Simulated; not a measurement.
# Simulated STM of Rh(100)-c(2x2)-S, hollow site, part 3 of 4

What would an STM show on Rh(100)-c(2x2)-S, hollow site at several biases?

Plane-wave DFT, PBEsol, built-in PAW (the session's first sound run).

So far, work function, upper face (eV): step 2 (relaxing the slab) 5.03.

## Step 3: Band densities for the images (continued)

Level of this step: plane-wave DFT, PBEsol, built-in PAW; Tersoff-Hamann images.

Table of local density of states 4 A over the top atom by energy, zero at the Fermi level; values in e/(Å³ eV):

```csv
energy (eV),mean over the cell,over S (atom 9),over Rh (atom 7)
-1.90,4.5e-7,8.8e-7,3.7e-7
-1.70,9.8e-7,2.2e-6,7.9e-7
-1.50,1.3e-6,2.5e-6,1.1e-6
-1.30,1.3e-6,2.2e-6,1.1e-6
-1.10,2.3e-6,4.3e-6,1.9e-6
-0.90,5.3e-6,9.4e-6,4.7e-6
-0.70,2.8e-6,4.8e-6,2.5e-6
-0.50,2.6e-6,4.6e-6,2.4e-6
-0.30,4.9e-6,9.0e-6,4.2e-6
-0.10,2.3e-6,3.3e-6,2.2e-6
0.10,6.4e-6,1.1e-5,5.7e-6
0.30,3.2e-6,5.3e-6,2.9e-6
0.50,3.5e-6,5.0e-6,3.4e-6
0.70,9.9e-6,1.3e-5,9.6e-6
0.90,1.0e-5,1.5e-5,9.8e-6
1.10,1.1e-5,1.4e-5,1.1e-5
1.30,1.3e-5,1.6e-5,1.3e-5
1.50,2.3e-5,2.8e-5,2.2e-5
1.70,1.2e-5,1.6e-5,1.1e-5
1.90,2.3e-5,2.8e-5,2.3e-5
```

States from 0 to 0.2 eV. Table of planar mean of the window's density by height over the top atom:

```csv
height over the top atom (Å),planar mean of the window's density (e/Å³)
1.50,6.4e-4
1.75,3.4e-4
2.00,1.8e-4
2.25,9.6e-5
2.50,5.1e-5
2.75,2.8e-5
3.00,1.5e-5
3.25,8.1e-6
3.50,4.4e-6
3.75,2.4e-6
4.00,1.3e-6
4.25,7.0e-7
4.50,3.8e-7
4.75,2.1e-7
5.00,1.1e-7
5.25,6.1e-8
5.50,3.4e-8
5.75,1.8e-8
6.00,1.0e-8
6.25,5.5e-9
6.50,3.0e-9
6.75,1.7e-9
7.00,9.2e-10
```

Projected DOS per atom over height of the atomic layer and energy from the Fermi level. Layers: Rh2 Rh2 Rh2 Rh2 S from below.

Ten even steps from '0' (0.11 states/eV) to '9' (2.50 states/eV), each cell a mean:
```
00000
00000
00000
00000
00000
10012
00022
21222
77631
66630
95440
94550
64450
94571
73370
64451
79971
44651
54651
55531
45341
36431
```
Columns: height of the atomic layer (Å) from 8.5 to 15.5 (not evenly spaced); rows upwards: energy from the Fermi level (eV) from -4.97 to 3.92.

Band density in the ca plane at fractional y = 0.000, with atoms of Rh and S within 0.2 Å of it.

Ten steps, logarithmic in the rise over the least value, from '0' (0.00 Å⁻³) to '9' (0.16 Å⁻³), each cell a mean:
```
01111125888863101146665321000000000000000000
01233323467532222124543211000000000000000000
02357752234213554312221222100000000000000000
12579974111125787421012223210000000000000000
13689985200036887520012113310000000000000000
13579985200026887520012223310000000000000000
12468863122124676321111222210000000000000000
01245532356422343223432211100000000000000000
01122224678653111135554311000000000000000000
01111136999974100157875321000000000000000000
```
Columns run along c (16.0 Å, from fractional 0.28 to 0.94 of the cell), rows up along a (3.8 Å). Atoms in or near the plane, at fractional coordinates: Rh at (0.35, 0.50), Rh at (0.43, 0.00), Rh at (0.50, 0.50), Rh at (0.58, 0.00), S at (0.64, 0.50).

Band density in the ca plane at fractional y = 0.000, with atoms of Rh and S within 0.2 Å of it.

Ten steps, logarithmic in the rise over the least value, from '0' (0.00 Å⁻³) to '9' (0.84 Å⁻³), each cell a mean:
```
01111124788763100146875321000000000000000000
11233322467532222135664211000000000000000000
12456653234323564222332222110000000000000000
13579975211135786421112223320000000000000000
24689986200147887631013214421000000000000000
23689985200136887531012224421000000000000000
13468863222224676322222223210000000000000000
12345532356422343224553221100000000000000000
01122223578642111146775311000000000000000000
01111125899863100257875420000000000000000000
```
Columns run along c (16.0 Å, from fractional 0.28 to 0.94 of the cell), rows up along a (3.8 Å). Atoms in or near the plane, at fractional coordinates: Rh at (0.35, 0.50), Rh at (0.43, 0.00), Rh at (0.50, 0.50), Rh at (0.58, 0.00), S at (0.64, 0.50).

Band density in the ca plane at fractional y = 0.000, with atoms of Rh and S within 0.2 Å of it.

Ten steps, logarithmic in the rise over the least value, from '0' (0.0 Å⁻³) to '9' (1.8 Å⁻³), each cell a mean:
```
01121124788753101257876421000000000000000000
11233323467532232235764321100000000000000000
12456653234324565323433222210000000000000000
13578875211136787531123334321000000000000000
24689996300157998631013224431000000000000000
24689986200147888631013224421000000000000000
13468864222235776422222333310000000000000000
12345432356423443224653221100000000000000000
01222223578642111246875321000000000000000000
01111125889863101368987521000000000000000000
```
Columns run along c (16.0 Å, from fractional 0.28 to 0.94 of the cell), rows up along a (3.8 Å). Atoms in or near the plane, at fractional coordinates: Rh at (0.35, 0.50), Rh at (0.43, 0.00), Rh at (0.50, 0.50), Rh at (0.58, 0.00), S at (0.64, 0.50).

By hand: a state at energy E under a flat barrier decays with κ = 0.512 √(barrier in eV) Å⁻¹. For the window at +0.2 V the mean barrier is 5.00 − (+0.10) = 4.90 eV, so κ = 1.13 Å⁻¹ for states at the zone centre; the fit gives 1.22 Å⁻¹. It is larger, as for states with momentum along the surface, which decay faster.

Over the biases and setpoints the corrugation runs from 0.17 to 1.4 Å.

## Step 4: Another functional: hamiltonian.xc = "pbe"

This step: plane-wave DFT, PBE, built-in PAW; Tersoff-Hamann images, but for the change named below.

The geometry is kept and the functional is PBE; other changes against the main runs: but for the change named below files.

input.yaml

```yaml
crystal:
  lattice:
    - [3.8, 0.0, 0.0]
    - [0.0, 3.8, 0.0]
    - [0.0, 0.0, 24.3537641912]
  atoms:
    - { symbol: Rh, position: [0.0, 0.5, 0.3490220211] }
    - { symbol: Rh, position: [0.5, 0.0, 0.3490220211] }
    - { symbol: Rh, position: [0.0, 0.0, 0.4270387082] }
    - { symbol: Rh, position: [0.5, 0.5, 0.4270387082] }
    - { symbol: Rh, position: [0.0, 0.5, 0.5036475758] }
    - { symbol: Rh, position: [0.5, 0.0, 0.5022511224] }
    - { symbol: Rh, position: [0.0, 0.0, 0.5827166463] }
    - { symbol: Rh, position: [0.5, 0.5, 0.5827166463] }
    - { symbol: S, position: [0.5, 0.0, 0.6358110101] }
kpoints:
  mp_grid: { grid: [16, 16, 1] }
hamiltonian:
  xc: pbe
scf:
  occupations: { method: fermi_dirac, width: 0.05 }
  convergence: { dr2_threshold: 1.0e-09 }
  n_extra_bands: 20
efield:
  axis: 3
  dipole_correction: true
  ramp_position: 0.97
  ramp_width: 0.06
output:
  band_densities: [{ e_range: [-0.7, 0] }, { e_range: [0, 0.7] }]
  write_potential: true
  write_density: true
  volumetric_format: npy
```

Run with:

```bash
dft run input.yaml --threads 4 --pin off --max-ram 6144MiB --backend cpu --events-out ev --progress --plain --runs-dir out
```

Numbers of over 12 decimals in the logs are rounded to 6 here.

The program printed:

```text
[...]
Crystal: 9 atoms, lattice volume = 351.668 Å³
Basis set: ecut = 420 eV, 6873 PW (Γ)
Bands: 91, of which v1, the nominal top of the filled ones, is band 71 counted from 1 (70 counted from 0)
Symmetry: 8 space group operations
[...]
k-points: 45 of 256
[...]
SCF iter   1: F=—  HF=-52123.658848 eV  |F-HF|=—  |Δ(HF+E_count)|=         —  Δρ=8.74e-3  dr2=2.44e0  ethr=1.77e-3  p=0.042 e·Å  D=2.15e-2 V/Å  ΔV_dip=-0.52 eV  dr2_dipole=8.44e-1  V_vac-E_F(+/−)=4.30/4.82 eV  ⟨swp⟩=7.6  Hψ=18568  notcnv=0  defer=159
[...]
SCF iter  11: F=-52123.583829 eV  HF=-52123.583829 eV  |F-HF|=9.39e-10  |Δ(HF+E_count)|=   2.05e-8  Δρ=2.10e-7  dr2=1.67e-10  ethr=1.00e-12  p=0.000 e·Å  D=1.83e-4 V/Å  ΔV_dip=-0.00 eV  dr2_dipole=1.26e-12  V_vac-E_F(+/−)=4.95/4.95 eV  ⟨swp⟩=14.6  Hψ=15948  notcnv=0
SCF 1 converged in 11 iterations: F = -52123.583829 eV  dr2 = 1.67e-10
[...]
SCF converged after 11 iterations
Free energy (F): -52123.583829 eV
[...]
Internal energy: -52123.491410 eV  (E = F + TS)
E sigma→0 (E₀):  -52123.537619 eV
Entropy (-TS):   -0.092419 eV (-10.269 meV/atom)
Fermi energy:    4.255272 eV
Dipole field:    D = 0.000184 V/Å  (p = 0.000358 e·Å, saw-weighted, corrected)
Work function:   Φ+ = 4.9467 eV   Φ− = 4.9512 eV
[...]
--- Band table (eV; the first three rows and the last of 45) ---
  k-point 0: bands = [... 67 lower, 4.3270, 4.3624, 4.8107, 4.8107, 4.8353, 4.8634, 5.1665, 5.1694, ... 16 higher]
  k-point 1: bands = [... 67 lower, 4.3074, 4.3398, 4.6625, 4.7939, 4.8088, 4.9237, 4.9926, 5.1015, ... 16 higher]
  k-point 2: bands = [... 67 lower, 4.1982, 4.3244, 4.4676, 4.5749, 4.7183, 4.8260, 4.9165, 4.9572, ... 16 higher]
  k-point 44: bands = [... 67 lower, 3.7285, 3.7527, 4.4551, 4.4551, 4.5026, 4.5354, 4.7285, 4.7285, ... 16 higher]
--- Band densities, each state counted as filled ---
  window                                       electrons  max residual (eV)  cut levels
  e_range: [-0.7, 0]                            8.179688             4.6e-6           0
  e_range: [0, 0.7]                             9.500000             4.5e-4           0
```

Elapsed: 58 s, on 4 threads of Arm Neoverse V2, shared host; peak memory 1.8 GiB; 3.8 min of CPU time.

Numbers from this step:

- energy at zero smearing: -52123.5376 eV
- work function, upper face: 4.947 eV
- dipole along the normal: 3.58e-4 e·Å
- decay constant at -0.7 V: 1.244 Å⁻¹
- decay constant at +0.7 V: 1.152 Å⁻¹

Tip height over the top atom over a1 and a2. Constant current at the density 2.832e-05 e/Å^3, sample bias -0.7 V.

Ten even steps from '_' (1.90 Å) to '@' (3.31 Å):
```
****######%%%%%%@@@@@@@@@@@@@@@@@@@@@@@@%%%%%%######**
******####%%%%%%@@@@@@@@@@@@@@@@@@@@@@@@%%%%%%####****
******######%%%%@@@@@@@@@@@@@@@@@@@@@@@@%%%%######****
********####%%%%%%@@@@@@@@@@@@@@@@@@@@%%%%%%####******
++++****######%%%%%%@@@@@@@@@@@@@@@@%%%%%%######****++
++++++****######%%%%%%%%@@@@@@@@%%%%%%%%######****++++
==++++++****######%%%%%%%%%%%%%%%%%%%%######****++++++
======++++****######%%%%%%%%%%%%%%%%######****++++====
----====++++****##########%%%%##########****++++====--
::----====++++****####################****++++====----
..::::--====++++******############******++++====--::::
__....::--====++++********************++++====--::....
____..::--====++++********************++++====--::..__
____..::--====++++********************++++====--::..__
__....::--====++++********************++++====--::....
..::::--====++++******############******++++====--::::
::----====++++****####################****++++====----
----====++++****##########%%%%##########****++++====--
======++++****######%%%%%%%%%%%%%%%%######****++++====
==++++++****######%%%%%%%%%%%%%%%%%%%%######****++++++
++++++****######%%%%%%%%@@@@@@@@%%%%%%%%######****++++
++++****######%%%%%%@@@@@@@@@@@@@@@@%%%%%%######****++
********####%%%%%%@@@@@@@@@@@@@@@@@@@@%%%%%%####******
******######%%%%@@@@@@@@@@@@@@@@@@@@@@@@%%%%######****
******####%%%%%%@@@@@@@@@@@@@@@@@@@@@@@@%%%%%%####****
****######%%%%%%@@@@@@@@@@@@@@@@@@@@@@@@%%%%%%######**
****######%%%%%%@@@@@@@@@@@@@@@@@@@@@@@@%%%%%%######**
```
Columns: a1 from 0 to 0.963; rows upwards: a2 from 0 to 0.963.

Tip height over the top atom over a1 and a2. Constant current at the density 4.472e-05 e/Å^3, sample bias +0.7 V.

Ten even steps from '0' (2.41 Å) to '9' (3.28 Å):
```
555667788999999999988776655
555667788999999999988776655
555667788899999999888776655
445566778889999998887766554
444556777888999988877765544
344456677788888888777665444
333445667778888887776654433
223344566677777777666544332
222334456666777766665443322
111233445566666666554433211
001123344555666655544332110
000122334455555555443322100
000112334455555555443321100
000112334455555555443321100
000122334455555555443322100
001123344555666655544332110
111233445566666666554433211
222334456666777766665443322
223344566677777777666544332
333445667778888887776654433
344456677788888888777665444
444556777888999988877765544
445566778889999998887766554
555667788899999999888776655
555667788999999999988776655
555667788999999999988776655
555667888999999999988876655
```
Columns: a1 from 0 to 0.963; rows upwards: a2 from 0 to 0.963.

The work function comes to 4.95 eV, -0.05 eV from the first level.

## Step 5: Another functional: hamiltonian.xc = "r2scan"

This step: plane-wave DFT, r2SCAN, built-in PAW; Tersoff-Hamann images, but for the change named below.

The geometry is kept and the functional is r2SCAN; other changes against the main runs: but for the change named below files and cutoff 420 → 500.

input.yaml: that of step 4 with these lines changed.

```diff
@@ -18,3 +18,3 @@
 hamiltonian:
-  xc: pbe
+  xc: r2scan
 scf:
```

The program printed:

```text
[...]
Crystal: 9 atoms, lattice volume = 351.668 Å³
Basis set: ecut = 500 eV, 8873 PW (Γ), exchange–correlation on 120×120×720 points (64 copies of the dense FFT grid, shifted against one another)
Bands: 91, of which v1, the nominal top of the filled ones, is band 71 counted from 1 (70 counted from 0)
Symmetry: 8 space group operations
[...]
k-points: 45 of 256
[...]
SCF iter   1: F=—  HF=-52226.229743 eV  |F-HF|=—  |Δ(HF+E_count)|=         —  Δρ=1.03e-2  dr2=1.63e0  dr2_τ=1.12e-1  ethr=1.77e-3  p=0.042 e·Å  D=2.15e-2 V/Å  ΔV_dip=-0.52 eV  dr2_dipole=5.70e-1  V_vac-E_F(+/−)=4.51/5.03 eV  ⟨swp⟩=7.7  Hψ=18570  notcnv=0  defer=156
[...]
SCF iter  16: F=-52226.280734 eV  HF=-52226.280734 eV  |F-HF|=4.87e-10  |Δ(HF+E_count)|=  2.04e-10  Δρ=1.72e-7  dr2=4.41e-10  dr2_τ=8.49e-12  ethr=1.00e-12  p=-0.012 e·Å  D=-6.29e-3 V/Å  ΔV_dip=0.15 eV  dr2_dipole=7.89e-11  V_vac-E_F(+/−)=5.09/4.94 eV  ⟨swp⟩=5.4  Hψ=10552  notcnv=0
SCF 1 converged in 16 iterations: F = -52226.280734 eV  dr2 = 4.41e-10
[...]
SCF converged after 16 iterations
an eigenvalue changed by more than its tolerance at an iteration that met the thresholds in force, so the SCF went on 2 times, its first undamped step at iteration 13: the last check found none over its tolerance
Free energy (F): -52226.280734 eV
[...]
Internal energy: -52226.195041 eV  (E = F + TS)
E sigma→0 (E₀):  -52226.237887 eV
Entropy (-TS):   -0.085693 eV (-9.521 meV/atom)
Fermi energy:    4.143147 eV
Dipole field:    D = -0.006299 V/Å  (p = -0.012242 e·Å, saw-weighted, corrected)
Work function:   Φ+ = 5.0951 eV   Φ− = 4.9416 eV
[...]
--- Band table (eV; the first three rows and the last of 45) ---
  k-point 0: bands = [... 67 lower, 4.2119, 4.2159, 4.7180, 4.7428, 4.7428, 4.8171, 5.0868, 5.1128, ... 16 higher]
  k-point 1: bands = [... 67 lower, 4.1731, 4.2155, 4.5823, 4.6990, 4.7256, 4.8767, 4.9248, 5.0341, ... 16 higher]
  k-point 2: bands = [... 67 lower, 4.0477, 4.1961, 4.3613, 4.4955, 4.6101, 4.7581, 4.8486, 4.9042, ... 16 higher]
  k-point 44: bands = [... 67 lower, 3.6061, 3.6858, 4.3798, 4.3798, 4.4077, 4.4324, 4.6522, 4.6524, ... 16 higher]
--- Band densities, each state counted as filled ---
  window                                       electrons  max residual (eV)  cut levels
  e_range: [-0.7, 0]                            7.968750             3.0e-6           0
  e_range: [0, 0.7]                             9.117188             4.9e-4           0
```

Run time: 2.5 min. Hardware: 4 threads; peak memory 2.8 GiB; 9.9 min of CPU time.

This step gave:

```
energy at zero smearing        : -52226.2379 eV
work function, upper face      : 5.095 eV
work function, lower face      : 4.942 eV
dipole along the normal        : -0.01224 e·Å
decay constant at -0.7 V       : 1.280 Å⁻¹
decay constant at +0.7 V       : 1.219 Å⁻¹
step between the vacuum levels : 0.1534 eV
```

Tip height over the top atom over a1 and a2. Constant current at the density 2.222e-05 e/Å^3, sample bias -0.7 V.

Values in Å, 12 rows by 16 columns, each cell a mean:
```
2.85 2.90 2.98 3.07 3.15 3.22 3.26 3.28 3.29 3.28 3.24 3.19 3.12 3.03 2.94 2.87
2.80 2.85 2.94 3.03 3.11 3.17 3.22 3.25 3.25 3.24 3.20 3.15 3.07 2.99 2.89 2.82
2.69 2.74 2.84 2.94 3.02 3.09 3.14 3.17 3.17 3.16 3.12 3.06 2.99 2.89 2.79 2.71
2.53 2.59 2.70 2.82 2.91 2.99 3.04 3.07 3.07 3.05 3.02 2.95 2.87 2.76 2.65 2.55
2.29 2.38 2.53 2.66 2.77 2.85 2.91 2.94 2.95 2.93 2.89 2.82 2.72 2.60 2.46 2.33
2.09 2.22 2.40 2.56 2.68 2.77 2.83 2.87 2.87 2.85 2.81 2.73 2.63 2.49 2.32 2.15
2.16 2.27 2.44 2.59 2.71 2.80 2.86 2.89 2.90 2.88 2.83 2.76 2.66 2.52 2.36 2.21
2.39 2.47 2.60 2.72 2.82 2.90 2.96 2.99 3.00 2.98 2.94 2.87 2.78 2.66 2.53 2.42
2.60 2.66 2.76 2.87 2.96 3.03 3.08 3.11 3.12 3.10 3.06 3.00 2.92 2.82 2.71 2.62
2.74 2.79 2.88 2.98 3.06 3.13 3.17 3.20 3.21 3.19 3.16 3.10 3.02 2.93 2.84 2.76
2.83 2.88 2.96 3.05 3.13 3.20 3.24 3.27 3.27 3.26 3.22 3.17 3.10 3.01 2.92 2.85
2.86 2.91 2.99 3.08 3.16 3.22 3.27 3.29 3.30 3.28 3.25 3.20 3.13 3.04 2.95 2.88
```
Columns: a1 from 0 to 0.967; rows upwards: a2 from 0 to 0.967.

Tip height over the top atom over a1 and a2. Constant current at the density 2.871e-05 e/Å^3, sample bias +0.7 V.

Ten even steps from '_' (2.42 Å) to '@' (3.27 Å), each cell a mean:
```
++++++****####%%%%%%@@@@@@@@@@@@@@@@@@@@@@%%%%%%####****++++
++++++******####%%%%@@@@@@@@@@@@@@@@@@@@@@%%%%####******++++
==++++++****####%%%%%%@@@@@@@@@@@@@@@@@@%%%%%%####****++++++
======++++****####%%%%%%%%@@@@@@@@@@%%%%%%%%####****++++====
--======++++****######%%%%%%%%%%%%%%%%%%######****++++======
------====++++******######%%%%%%%%%%######******++++====----
::::::----====++++******##############******++++====----::::
....::::----====++++**********************++++====----::::..
____....::::----====++++++**********++++++====----::::....__
______....::::--======++++++++++++++++++======--::::....____
________..::::----======++++++++++++++======----::::..______
______....::::----====++++++++++++++++++====----::::....____
____....::::----====++++++++******++++++++====----::::....__
......::::----====++++******************++++====----::::....
::::::----====++++******##############******++++====----::::
::------====++++****######################****++++====------
----====++++****######%%%%%%%%%%%%%%%%%%######****++++====--
======++++****######%%%%%%%%@@@@@@%%%%%%%%######****++++====
====++++****######%%%%%%@@@@@@@@@@@@@@%%%%%%######****++++==
++++++++****####%%%%@@@@@@@@@@@@@@@@@@@@@@%%%%####****++++++
++++++****####%%%%%%@@@@@@@@@@@@@@@@@@@@@@%%%%%%####****++++
++++++****####%%%%%%@@@@@@@@@@@@@@@@@@@@@@%%%%%%####****++++
```
Columns: a1 from 0 to 0.967; rows upwards: a2 from 0 to 0.967.

The work function comes to 5.10 eV, +0.10 eV from the first level.

(Continued in part 4 of 4.)

[Logs are printed without paths, hosts, clocks, repeated set-up lines and the standing remarks that a program may print on its own settings, such as how far it seeks lower states.]

[Hosts, paths, dates, database ids (printed as entryN), source tags and the programs' standing remarks are cut or masked in the printed files.]
